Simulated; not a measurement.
# Pb/HfS2/Pb: the effect of an inserted layer, part 5 of 7

Aim: how does a layer inserted at one face change the conductance of Pb/HfS2/Pb? Both electrodes are Pb fcc(111); the barrier is HfS2 1T layers (two layers in the relaxed core). In the first transport cell, after relaxation, the nearest pair of electrode and barrier is Pb–S at 3.61 Å, at a slant, too long for a bond, at the lower face and Pb–S at 3.61 Å, at a slant, too long for a bond, at the upper one. A gap without bonds adds to the barrier. Added layers are forced onto the same net, whatever their own spacing. All share a net of side 3.63 Å, which strains the lower electrode by +2.1 % and the barrier by +0.0 %, against typed lattice constants near PBE's. The first steps treat the bulk electrodes alone.

PBE+D3(BJ) DFT, plane waves, PAW files (the session's first sound run).

So far, transmission at the Fermi level (a spin, zone mean): step 4 (the open system: T(E), inserted clean, atomic planes in the barrier 6) 0.0528; step 5 (conductance on a fine mesh, inserted clean, atomic planes in the barrier 6) 0.0638. Also channels of the lower lead: step 4 1.38; step 5 1.36.

**7. T(E) of the junction, inserted 1 monolayer of Al at the left face, gap between the electrodes 16.35 Å**

This step: PBE DFT, plane waves, PAW files; ballistic transmission by layer matching between semi-infinite leads.

System of this step: Pb/1 monolayer of Al/HfS2/Pb. The cell holds 23 atoms: 16 Pb, 1 Al, 4 S and 2 Hf. Cell: a = 3.630 Å, b = 3.630 Å, c = 69.392 Å, α = 90.0°, β = 90.0°, γ = 120.0°. Regions: left electrode, 8 atoms (8 Pb); barrier, 7 atoms (1 Al, 4 S and 2 Hf); right electrode, 8 atoms (8 Pb). Vacuum lies along c.

A wide window again for the changed junction, to set beside the clean one.

Contents of input.yaml:

```yaml
crystal:
  lattice:
    - [3.63, 0.0, 0.0]
    - [-1.815, 3.1436722157, 0.0]
    - [0.0, 0.0, 69.3915250227]
  atoms:
    - { symbol: Pb, position: [0.66666667, 0.33333333, 0.1008768722] }
    - { symbol: Pb, position: [0.0, 0.0, 0.1408375642] }
    - { symbol: Pb, position: [0.33333333, 0.66666667, 0.1807982562] }
    - { symbol: Pb, position: [0.66666667, 0.33333333, 0.2207589482] }
    - { symbol: Pb, position: [0.0, 0.0, 0.2607196402] }
    - { symbol: Pb, position: [0.33333333, 0.66666667, 0.3006803322] }
    - { symbol: Pb, position: [0.66666667, 0.33333333, 0.3406410242] }
    - { symbol: Pb, position: [0.0, 0.0, 0.3831922509] }
    - { symbol: Al, position: [0.33333333, 0.66666667, 0.4158200624] }
    - { symbol: S, position: [0.33333333, 0.66666667, 0.4505518281] }
    - { symbol: Hf, position: [0.0, 0.0, 0.472569995] }
    - { symbol: S, position: [0.66666667, 0.33333333, 0.4929354437] }
    - { symbol: S, position: [0.33333333, 0.66666667, 0.5339631473] }
    - { symbol: Hf, position: [0.0, 0.0, 0.5546164947] }
    - { symbol: S, position: [0.66666667, 0.33333333, 0.5760263709] }
    - { symbol: Pb, position: [0.0, 0.0, 0.6187415066] }
    - { symbol: Pb, position: [0.33333333, 0.66666667, 0.6593589758] }
    - { symbol: Pb, position: [0.66666667, 0.33333333, 0.6993196678] }
    - { symbol: Pb, position: [0.0, 0.0, 0.7392803598] }
    - { symbol: Pb, position: [0.33333333, 0.66666667, 0.7792410518] }
    - { symbol: Pb, position: [0.66666667, 0.33333333, 0.8192017438] }
    - { symbol: Pb, position: [0.0, 0.0, 0.8591624358] }
    - { symbol: Pb, position: [0.33333333, 0.66666667, 0.8991231278] }
kpoints:
  mp_grid: { grid: [8, 8, 1] }
scf:
  occupations: { method: fermi_dirac, width: 0.1 }
  max_iter: 150
hamiltonian:
  xc: pbe
output:
  transmission:
    kmesh: [12, 12]
    e_range: [-4, 2]
    de: 0.1
    leads: [[3, 4], [19, 20]]
  dos: { projected: true, e_range: [-6, 5], de: 0.05 }
  write_potential: true
  write_density: true
  volumetric_format: npy
  elf: true
```

Launch:

```console
> dft run input.yaml --threads 4 --pin off --max-ram 10240MiB --backend cpu --events-out ev --progress --plain --runs-dir out
```

Numbers of over 12 decimals in the logs are rounded to 6 here.

The program printed:

```text
[...]
Crystal: 23 atoms, lattice volume = 791.863 Å³
Basis set: ecut = 420 eV, 15279 PW (Γ)
Bands: 182, of which v1, the nominal top of the filled ones, is band 152 counted from 1 (151 counted from 0)
Symmetry: 6 space group operations
[...]
k-points: 10 of 64 (time reversal used)
[...]
SCF iter   1: F=—  HF=-226099.236956 eV  |F-HF|=—  |Δ(HF+E_count)|=         —  Δρ=2.62e-3  dr2=1.58e1  ethr=1.77e-3  ⟨swp⟩=7.2  Hψ=7235  notcnv=0  defer=3
[...]
SCF iter   8: F=-226099.175129 eV  HF=-226099.175129 eV  |F-HF|=1.09e-8  |Δ(HF+E_count)|=   4.63e-8  Δρ=1.10e-6  dr2=2.39e-8  ethr=3.30e-11  ⟨swp⟩=9.3  Hψ=6781  notcnv=0
SCF 1 converged in 8 iterations: F = -226099.175129 eV  dr2 = 2.39e-8
[...]
transmission: 124 of 1216 steps passed
transmission: 244 of 1216 steps passed
[...]
transmission: 1216 of 1216 steps passed
[...]
SCF converged after 8 iterations
Free energy (F): -226099.175129 eV
[...]
Internal energy: -226098.806002 eV  (E = F + TS)
E sigma→0 (E₀):  -226098.990565 eV
Entropy (-TS):   -0.369128 eV (-16.049 meV/atom)
Fermi energy:    7.956401 eV
[...]
--- Band table (eV; the first three rows and the last of 10) ---
  k-point 0: bands = [... 148 lower, 9.4330, 9.5940, 9.6873, 10.7560, 10.9619, 11.5408, 11.6833, 11.6833, ... 26 higher]
  k-point 1: bands = [... 148 lower, 9.4523, 9.7494, 9.9586, 10.2421, 10.5098, 10.5105, 10.6233, 10.6355, ... 26 higher]
  k-point 2: bands = [... 148 lower, 8.1688, 8.2466, 8.4489, 8.5864, 8.7035, 8.8640, 9.0261, 9.3396, ... 26 higher]
  k-point 9: bands = [... 148 lower, 6.2068, 6.2419, 6.2854, 6.8421, 6.8758, 6.9255, 7.0555, 7.2559, ... 26 higher]
--- Transmission ---
  basis      : 97 plane waves across, 64 finite elements along
  points     : 19, standing for a mesh of 12 x 12
[...]
channels       : 1.381944e0 a spin
[...]
slowest decay  : 0.0921 /Å at (0.5000, 0.0000)
[...]
channels       : 1.381944e0 a spin
[...]
slowest decay  : 0.0972 /Å at (0.5000, 0.0000)
  junction   : crystal 0 to crystal 1, 16.01 to 51.99 Å
    transmission   : 2.476700e-2 a spin
[...]
```

Run time: 4.7 min. Hardware: 4 threads of Arm Neoverse N1, shared host; peak memory 3.6 GiB; 18 min of CPU time.

This step gave:

```
free energy                                         : -226099.1751 eV
Fermi energy                                        : 7.956 eV
transmission at the Fermi level (a spin, zone mean) : 0.02477
channels of the lower lead                          : 1.382
channels of the upper lead                          : 1.382
potential step in the lower lead                    : 24.7 meV
potential step in the upper lead                    : 37.8 meV
```

One spin. The transmission, zone mean by energy, zero at the Fermi level:

energy (eV), transmission, zone mean and a bar:
```
    -4.00      0.000 
    -3.70      0.007 ##
    -3.40      0.031 ########
    -3.10      0.041 ###########
    -3.00      0.087 #######################
    -2.90      0.077 ####################
    -2.70      0.114 ##############################
    -2.60      0.078 ####################
    -2.30      0.080 #####################
    -2.20      0.092 ########################
    -2.00      0.072 ###################
    -1.70      0.017 ####
    -1.40      0.007 ##
    -1.10      0.003 #
    -0.90      0.002 #
    -0.60      0.002 
    -0.30      0.007 ##
     0.00      0.025 ######
     0.30      0.027 #######
     0.60      0.038 ##########
     0.90      0.050 #############
     1.10      0.056 ###############
     1.20      0.092 ########################
     1.40      0.049 #############
     1.70      0.071 ##################
     1.80      0.087 #######################
     2.00      0.116 ##############################
```

One spin. Table of open channels, zone mean by energy, zero at the Fermi level:

```
energy (eV)  lower lead  upper lead
      -4.00      0.0208      0.0208
      -3.80       0.111       0.111
      -3.60       0.236       0.236
      -3.40       0.319       0.278
      -3.20       0.486       0.403
      -3.00       0.757       0.674
      -2.80       0.840       0.799
      -2.60        1.01       0.924
      -2.30        1.55        1.55
      -2.10        1.59        1.55
      -1.90        1.51        1.51
      -1.70        1.22        1.26
      -1.50       0.924       0.965
      -1.30        1.01       0.924
      -1.10        1.17        1.22
      -0.90        1.26        1.09
      -0.70        1.26        1.30
      -0.50        1.26        1.26
      -0.30        1.30        1.30
      -0.10        1.38        1.47
       0.00        1.38        1.38
       0.10        1.38        1.38
       0.30        1.34        1.34
       0.60        1.55        1.47
       0.80        1.59        1.59
       1.00        1.76        1.76
       1.20        1.72        1.63
       1.40        1.72        1.72
       1.60        1.86        1.86
       1.80        2.15        1.99
       2.00        2.07        2.03
```

Transmission over k1 and k2. At 0.0000 eV from the Fermi level; zeros and values more than six decades under the largest are shown at that floor.

log10 of the mean of each cell; the least values stand at a floor. Values, 12 rows by 12 columns:
```
-1.2 -1.6 -0.9 -2.7 -2.7 -0.9 -1.6 -1.2 -1.8 -4.1 -4.1 -1.8
-3.0 -0.9 -1.0 -1.7 -4.1 -1.7 -1.0 -0.9 -3.0 -4.1 -3.7 -4.1
-6.9 -2.7 -1.7 -1.6 -2.8 -2.8 -1.6 -1.7 -2.7 -6.9 -4.1 -4.1
-3.0 -2.7 -4.1 -2.8 -2.5 -2.3 -2.5 -2.8 -4.1 -2.7 -3.0 -1.8
-1.2 -0.9 -1.7 -2.8 -2.3 -1.7 -1.7 -2.3 -2.8 -1.7 -0.9 -1.2
-6.9 -1.6 -1.0 -1.6 -2.5 -1.7 -1.4 -1.7 -2.5 -1.6 -1.0 -1.6
-1.2 -1.2 -0.9 -1.7 -2.8 -2.3 -1.7 -1.7 -2.3 -2.8 -1.7 -0.9
-3.0 -1.8 -3.0 -2.7 -4.1 -2.8 -2.5 -2.3 -2.5 -2.8 -4.1 -2.7
-6.9 -4.1 -4.1 -6.9 -2.7 -1.7 -1.6 -2.8 -2.8 -1.6 -1.7 -2.7
-3.0 -4.1 -3.7 -4.1 -3.0 -0.9 -1.0 -1.7 -4.1 -1.7 -1.0 -0.9
-1.2 -1.8 -4.1 -4.1 -1.8 -1.2 -1.6 -0.9 -2.7 -2.7 -0.9 -1.6
-6.9 -1.2 -3.0 -6.9 -3.0 -1.2 -6.9 -1.2 -3.0 -6.9 -3.0 -1.2
```
Columns: k1 (b1) from -0.5 to 0.417; rows upwards: k2 (b2) from -0.5 to 0.417.

Open channels of the lower lead over k1 and k2. At 0.0000 eV from the Fermi level.

Ten even steps from '_' (0.00) to '@' (3.00):
```
----------------@@****@@
----**********----**@@**
----****----****----****
----**----------**----@@
----**------------**----
__--****----------****--
------**------------**--
--@@----**----------**--
--****----****----****--
--**@@**----**********--
--@@****@@--------------
__----------__----------
```
Columns: k1 (b1) from -0.5 to 0.417; rows upwards: k2 (b2) from -0.5 to 0.417.

Projected DOS an atom over height of the atomic layer and energy from the Fermi level. Layers: Pb Pb Pb Pb Pb Pb Pb Pb Al S Hf S S Hf S Pb Pb Pb Pb Pb Pb Pb Pb; projections on atoms miss part of the total, and the computed bands can run out at the top of the range; a column is the mean of 2 neighbouring layers, the last of those left over.

Values in states/eV, 22 rows by 12 columns, each cell a mean:
```
0.10 0.07 0.09 0.05 0.02 0.02 0.03 0.07 0.11 0.09 0.11 0.13
0.22 0.20 0.23 0.18 0.08 0.13 0.23 0.16 0.20 0.23 0.20 0.23
0.37 0.34 0.34 0.35 0.21 0.40 0.34 0.24 0.27 0.30 0.27 0.32
0.50 0.42 0.46 0.45 0.29 0.59 0.68 0.37 0.45 0.48 0.45 0.57
0.69 0.66 0.64 0.65 0.41 1.20 1.35 0.49 0.71 0.75 0.72 0.79
0.84 0.77 0.75 0.75 0.50 0.89 0.73 0.54 0.74 0.73 0.75 0.87
0.86 0.69 0.75 0.70 0.41 0.64 0.62 0.54 0.74 0.70 0.76 0.90
0.66 0.64 0.61 0.60 0.37 0.71 0.72 0.47 0.62 0.62 0.63 0.80
0.61 0.58 0.56 0.57 0.42 0.69 0.69 0.42 0.54 0.55 0.53 0.69
0.61 0.58 0.58 0.61 0.37 0.55 0.45 0.40 0.56 0.61 0.56 0.75
0.56 0.56 0.52 0.54 0.34 0.45 0.18 0.32 0.50 0.54 0.49 0.63
0.54 0.46 0.45 0.50 0.27 0.13 0.03 0.27 0.42 0.41 0.39 0.55
0.57 0.44 0.48 0.47 0.21 0.03 0.05 0.38 0.54 0.51 0.49 0.69
0.87 0.56 0.65 0.56 0.27 0.08 0.28 0.59 0.75 0.58 0.73 0.86
0.73 0.96 0.85 0.62 0.30 0.29 0.79 0.81 0.81 0.85 0.84 0.65
0.40 0.50 0.53 0.42 0.58 1.08 0.88 0.61 0.48 0.56 0.54 0.33
0.21 0.36 0.32 0.49 0.65 1.23 0.95 0.48 0.29 0.33 0.30 0.13
0.03 0.10 0.09 0.30 0.78 1.03 1.45 1.14 0.08 0.10 0.07 0.02
0.00 0.01 0.02 0.18 0.80 0.99 0.57 0.57 0.01 0.00 0.00 0.00
0.00 0.00 0.01 0.06 0.46 0.93 0.96 0.68 0.01 0.00 0.00 0.00
0.00 0.00 0.00 0.01 0.39 0.34 0.67 0.38 0.00 0.00 0.00 0.00
0.00 0.00 0.00 0.04 0.94 0.33 0.44 0.23 0.00 0.00 0.00 0.00
```
Columns: height of the atomic layer (Å) from 8.39 to 62.4 (not evenly spaced); rows upwards: energy from the Fermi level (eV) from -6 to 5.

Valence density in the ca plane at fractional y = 0.667, with atoms of Pb and Al and S within 0.2 Å of it. It is the smooth field of the valence electrons, not physical close to the nuclei.

Values in e/Å³, 5 rows by 16 columns, each cell a mean:
```
0.5 0.2 0.0 0.1 0.2 0.4 0.4 0.2 0.1 0.4 0.2 0.1 0.1 0.1 0.2 0.4
0.3 0.2 0.1 0.3 0.3 0.3 0.3 0.1 0.1 0.3 0.2 0.2 0.4 0.1 0.2 0.3
0.1 0.0 0.2 0.9 0.7 0.1 0.1 0.0 0.0 0.1 0.1 0.8 3.8 0.6 0.1 0.1
0.1 0.0 0.3 0.8 0.8 0.1 0.1 0.0 0.0 0.1 0.1 1.1 6.0 0.8 0.1 0.1
0.2 0.1 0.1 0.5 0.4 0.2 0.2 0.1 0.1 0.2 0.1 0.3 1.0 0.2 0.1 0.2
```
Columns run along c (16.0 Å, from fractional 0.48 to 0.71 of the cell), rows up along a (3.6 Å). Atoms in or near the plane, at fractional coordinates: S at (0.53, 0.33), Pb at (0.66, 0.33).

Electrostatic potential energy in the ca plane at fractional y = 0.667, with atoms of Pb and Al and S within 0.2 Å of it. With pseudopotentials it is smooth inside the atoms' cores, unlike the true potential.

Ten even steps from '0' (-27 eV) to '9' (12 eV), each cell a mean:
```
78998865688999999999987666788899999998766778
68898765688999999999987656777899999998755677
78999877788988899999887767788999999988766788
89999888888865678886578888899999998667888889
99999999998644457740016889999999984002789999
99999999997457646610104899999999971010589999
99999999998556547720005899999999972000589999
99999988898754468863247888999999996324788899
88999887888887789998888777889999999888877888
```
Columns run along c (16.0 Å, from fractional 0.35 to 0.58 of the cell; values clipped at the 3rd and 97th percentile), rows up along a (3.6 Å). Atoms in or near the plane, at fractional coordinates: Al at (0.42, 0.33), S at (0.45, 0.33), S at (0.53, 0.33).

ELF in the ca plane at fractional y = 0.667, with atoms of Pb and Al and S within 0.2 Å of it. It is the smooth field of the valence electrons, not physical close to the nuclei.

Values, 5 rows by 16 columns, each cell a mean:
```
0.19 0.23 0.20 0.34 0.37 0.23 0.36 0.35 0.32 0.44 0.10 0.19 0.13 0.20 0.72 0.57
0.27 0.33 0.24 0.30 0.34 0.20 0.32 0.32 0.45 0.59 0.25 0.56 0.35 0.16 0.60 0.39
0.35 0.22 0.33 0.23 0.22 0.12 0.18 0.27 0.59 0.33 0.67 0.68 0.70 0.21 0.17 0.07
0.33 0.09 0.35 0.21 0.18 0.10 0.14 0.27 0.53 0.26 0.75 0.49 0.66 0.24 0.07 0.04
0.33 0.37 0.28 0.27 0.30 0.17 0.27 0.30 0.56 0.59 0.43 0.76 0.56 0.16 0.43 0.21
```
Columns run along c (16.0 Å, from fractional 0.28 to 0.51 of the cell), rows up along a (3.6 Å). Atoms in or near the plane, at fractional coordinates: Pb at (0.30, 0.33), Al at (0.42, 0.33), S at (0.45, 0.33).

At the Fermi level the transmission is 0.025, as a zone mean for one spin on this coarse mesh. In the worse lead the potential repeats within 38 meV, which the program flags as too much for a lead, so G carries that doubt.

**8. Conductance, inserted 1 monolayer of Al at the left face, gap between the electrodes 16.35 Å**

The conductance of the changed junction, on the mesh and energies of the first conductance run.

input.yaml: that of step 7 with these lines changed.

```diff
@@ -38,10 +38,5 @@
   transmission:
-    kmesh: [12, 12]
-    e_range: [-4, 2]
-    de: 0.1
+    kmesh: [30, 30]
+    e_range: [-0.26, 0.27]
+    de: 0.0375
     leads: [[3, 4], [19, 20]]
-  dos: { projected: true, e_range: [-6, 5], de: 0.05 }
-  write_potential: true
-  write_density: true
-  volumetric_format: npy
-  elf: true
```

The program printed:

```text
[...]
Crystal: 23 atoms, lattice volume = 791.863 Å³
Basis set: ecut = 420 eV, 15279 PW (Γ)
Bands: 182, of which v1, the nominal top of the filled ones, is band 152 counted from 1 (151 counted from 0)
Symmetry: 6 space group operations
[...]
k-points: 10 of 64 (time reversal used)
[...]
SCF iter   1: F=—  HF=-226099.236956 eV  |F-HF|=—  |Δ(HF+E_count)|=         —  Δρ=2.62e-3  dr2=1.58e1  ethr=1.77e-3  ⟨swp⟩=7.2  Hψ=7235  notcnv=0  defer=3
[...]
SCF iter   8: F=-226099.175129 eV  HF=-226099.175129 eV  |F-HF|=1.09e-8  |Δ(HF+E_count)|=   4.63e-8  Δρ=1.10e-6  dr2=2.39e-8  ethr=3.30e-11  ⟨swp⟩=9.3  Hψ=6781  notcnv=0
SCF 1 converged in 8 iterations: F = -226099.175129 eV  dr2 = 2.39e-8
[...]
transmission: 485 of 4823 steps passed
transmission: 970 of 4823 steps passed
[...]
transmission: 4823 of 4823 steps passed
SCF converged after 8 iterations
Free energy (F): -226099.175129 eV
[...]
Internal energy: -226098.806002 eV  (E = F + TS)
E sigma→0 (E₀):  -226098.990565 eV
Entropy (-TS):   -0.369128 eV (-16.049 meV/atom)
Fermi energy:    7.956401 eV
[...]
--- Band table (eV; the first three rows and the last of 10) ---
  k-point 0: bands = [... 148 lower, 9.4330, 9.5940, 9.6873, 10.7560, 10.9619, 11.5408, 11.6833, 11.6833, ... 26 higher]
  k-point 1: bands = [... 148 lower, 9.4523, 9.7494, 9.9586, 10.2421, 10.5098, 10.5105, 10.6233, 10.6355, ... 26 higher]
  k-point 2: bands = [... 148 lower, 8.1688, 8.2466, 8.4489, 8.5864, 8.7035, 8.8640, 9.0261, 9.3396, ... 26 higher]
  k-point 9: bands = [... 148 lower, 6.2068, 6.2419, 6.2854, 6.8421, 6.8758, 6.9255, 7.0555, 7.2559, ... 26 higher]
--- Transmission ---
  basis      : 97 plane waves across, 53 finite elements along
  points     : 91, standing for a mesh of 30 x 30
[...]
filled         : 46.4 meV over the level at which it is neutral
    channels       : 1.361111e0 a spin
[...]
slowest decay  : 0.0288 /Å at (0.4333, 0.1000)
[...]
filled         : 4.0 meV under the level at which it is neutral
    channels       : 1.361111e0 a spin
[...]
slowest decay  : 0.0471 /Å at (0.4333, 0.1000)
  junction   : crystal 0 to crystal 1, 16.01 to 51.99 Å
    transmission   : 3.262561e-2 a spin
[...]
resistance     : 4.7284e-2 Ω µm² beyond half of each lead's own
```

It took 7 min on 4 threads; peak memory 3.3 GiB.

This step gave:

```
transmission at the Fermi level (a spin, zone mean) : 0.03263
channels of the lower lead                          : 1.361
channels of the upper lead                          : 1.361
ballistic conductance of the lower lead             : 9.29e14 S/m²
junction conductance                                : 2.07e13 S/m²
error estimates by source, in the log's order       : 2.8, 0.1, 30.7, 58.9, 10.5 %
resistance-area product beyond the leads            : 0.04728 Ω um²
```

One spin. Table of transmission, zone mean by energy, zero at the Fermi level:

```
energy (eV)  transmission, zone mean
     -0.260                   0.0161
     -0.223                   0.0198
     -0.185                   0.0214
     -0.147                   0.0170
     -0.110                   0.0190
     -0.072                   0.0222
     -0.035                   0.0304
      0.003                   0.0326
      0.040                   0.0288
      0.077                   0.0297
      0.115                   0.0393
      0.152                   0.0336
      0.190                   0.0317
      0.228                   0.0316
      0.265                   0.0335
```

One spin. The open channels, zone mean by energy, zero at the Fermi level:

```
energy (eV)  lower lead  upper lead
     -0.260        1.35        1.33
     -0.223        1.36        1.34
     -0.185        1.37        1.36
     -0.147        1.35        1.37
     -0.110        1.40        1.35
     -0.072        1.37        1.39
     -0.035        1.36        1.37
      0.003        1.36        1.36
      0.040        1.39        1.36
      0.077        1.37        1.36
      0.115        1.36        1.37
      0.152        1.39        1.35
      0.190        1.40        1.37
      0.228        1.40        1.39
      0.265        1.42        1.40
```

Transmission over k1 and k2. At 0.0025 eV from the Fermi level; zeros and values more than six decades under the largest are shown at that floor.

log10 of the mean of each cell. Values, 12 rows by 16 columns:
```
-0.8 -0.9 -1.4 -1.6 -3.3 -2.9 -1.3 -1.0 -1.0 -1.0 -2.0 -2.5 -4.2 -3.4 -2.1 -2.5
-2.1 -1.1 -1.1 -1.0 -1.9 -3.1 -1.6 -0.9 -1.2 -1.2 -1.8 -2.8 -3.9 -3.9 -3.3 -2.4
-4.4 -1.9 -1.1 -1.0 -1.5 -2.7 -2.8 -1.5 -1.0 -1.1 -2.1 -3.8 -4.5 -4.0 -3.9 -4.4
-3.6 -3.2 -2.9 -2.4 -2.3 -2.5 -2.7 -2.5 -2.2 -2.3 -3.0 -3.4 -3.5 -3.2 -2.2 -2.3
-1.2 -1.2 -1.4 -2.2 -3.0 -2.4 -1.9 -1.8 -1.9 -2.4 -3.2 -2.5 -1.5 -1.1 -1.8 -1.4
-0.9 -1.3 -1.0 -1.0 -1.9 -2.4 -1.8 -1.5 -1.5 -1.8 -2.3 -2.2 -1.1 -1.0 -1.3 -0.9
-1.0 -0.7 -1.3 -0.9 -1.5 -2.5 -2.3 -1.8 -1.6 -1.6 -2.0 -2.6 -1.8 -1.1 -1.0 -0.9
-2.1 -2.0 -1.7 -1.7 -2.5 -3.2 -3.2 -2.4 -2.1 -2.0 -2.2 -2.7 -3.1 -2.7 -1.9 -1.7
-4.7 -3.3 -3.4 -4.4 -4.3 -3.1 -2.2 -1.5 -1.8 -2.7 -2.9 -2.2 -1.7 -1.7 -2.5 -4.0
-3.6 -4.1 -4.0 -4.0 -4.3 -2.9 -1.2 -0.9 -1.0 -1.6 -3.0 -2.3 -1.1 -0.9 -1.0 -1.4
-1.2 -2.2 -3.1 -4.1 -3.4 -2.1 -1.8 -1.0 -1.3 -1.0 -1.9 -3.1 -1.5 -1.0 -1.3 -1.3
-1.3 -1.0 -2.2 -3.9 -4.2 -2.3 -1.6 -0.8 -1.1 -0.9 -2.0 -3.8 -3.4 -1.6 -1.4 -0.7
```
Columns: k1 (b1) from -0.5 to 0.467; rows upwards: k2 (b2) from -0.5 to 0.467.

G = 2.1e13 S/m² (1/G = 0.0484 Ω µm²), 0.50 times the clean junction. The largest error estimate is 59 %, from the leads' potential steps. In the worse lead the potential repeats within 38 meV, which the program flags as too much for a lead, so G carries that doubt.

(Part 5 of 7 ends here.)

[Logs are printed without paths, hosts, clocks, repeated set-up lines and the standing remarks that a program may print on its own settings, such as how far it seeks lower states.]

[Hosts, paths, dates, database ids (printed as entryN), source tags and the programs' standing remarks are cut or masked in the printed files.]
